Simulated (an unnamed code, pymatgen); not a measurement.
# From a powder pattern to the unit cell

A single-phase powder gives the lines below with neutrons of λ = 1.5402 Å (absorption by In left out). It contains In, O and H.

Calculated pattern (pymatgen): kinematic powder neutron diffraction, constant wavelength, bound coherent scattering lengths of natural elements, Lorentz factor 1/(sin² θ cos θ), nuclear scattering alone, no thermal factor. In this Laue class inequivalent planes fall at the same angle; a line is named by one strong member, which may differ between radiations. Listed are lines of intensity 0.1 or more between 10° and 110°.

```
 2θ (°)      I
 17.237   75.6
 27.473    2.2
 32.614   29.2
 34.880    9.0
 44.961  100.0
 48.572   13.1
 51.919   58.4
 53.430    1.7
 56.708    0.6
 59.735   10.3
 61.117   72.6
 61.181   20.8
 68.330   51.8
 73.655    9.4
 75.079    6.2
 77.843    0.8
 80.291    4.0
 80.463   13.9
 81.680   49.9
 88.227   77.7
 90.857    5.7
 93.262   44.7
 93.432   27.7
 97.053    1.5
 99.769    3.3
101.164   85.2
101.221   12.3
103.624    2.4
```

Q: What are the crystal system, the lattice parameters and the possible space groups?

A cell with hexagonal axes accounts for every line: 1/d² = 4(h² + hk + k²)/(3a²) + l²/c². Least squares over the listed lines gives 4/(3a²) = 0.095078 and 1/c² = 0.037864 Å⁻².

| 2θ (°) | 1/d² obs | hkl | 1/d² calc |
| --- | --- | --- | --- |
| 17.237 | 0.03787 | 001 | 0.03786 |
| 27.473 | 0.09508 | 100 | 0.09508 |
| 32.614 | 0.13294 | 101 | 0.13294 |
| 34.880 | 0.15146 | 002 | 0.15146 |
| 44.961 | 0.24653 | 012 | 0.24654 |
| 48.572 | 0.28524 | 110 | 0.28523 |
| 51.919 | 0.32309 | 111 | 0.32310 |
| 53.430 | 0.34077 | 003 | 0.34078 |
| 56.708 | 0.38031 | 200 | 0.38031 |
| 59.735 | 0.41817 | 201 | 0.41818 |
| 61.117 | 0.43586 | 103 | 0.43586 |
| 61.181 | 0.43669 | 112 | 0.43669 |
| 68.330 | 0.53177 | 202 | 0.53177 |
| 73.655 | 0.60583 | 004 | 0.60583 |

(The table shows the first 14 lines; the rest index alike.) Cell: a = 3.7448 Å, c = 5.1391 Å; volume 62.4 Å³.

In the true structure no condition holds for general hkl: the lattice is primitive. The space group sets no further condition on zones or rows. Absences alone leave P3, P-3, P312, P321, P3m1, P31m, P-31m, P-3m1, P6, P-6, P6/m, P622, P6mm, P-6m2, P-62m and P6/mmm; intensities must choose among them.

The lines alone don't give the cell's content. In the model, 1 formula unit of InH2O2 fills the cell, 12.5 Å³ a site, density 3.96 g/cm³.

Structure used (InH2O2, P-3m1 (no. 164)):

| site | atom | x | y | z |
| --- | --- | --- | --- | --- |
| 1a | In | 0 | 0 | 0 |
| 2d | O | 2/3 | 1/3 | 0.7882 |
| 2d | H | 2/3 | 1/3 | 0.5971 |

A made-up structure: cell and coordinates come from a PBE relaxation of a made-up starting structure.

What the underlying runs cost (InH2O2), all on 4 threads of Arm Neoverse V2, shared host:

| program | run | level | atoms | k-mesh | cutoff | wall time |
| --- | --- | --- | --- | --- | --- | --- |
| pymatgen | neutron powder pattern | – | – | – | – | 1.3 s |
| unnamed code | cell relaxation | PBE | 5 | 9×9×6 | 420 eV | 8.9 s |

[Logs are printed without paths, hosts, clocks, repeated set-up lines and the standing remarks that a program may print on its own settings, such as how far it seeks lower states.]

[A formula made up here can match a known compound.]
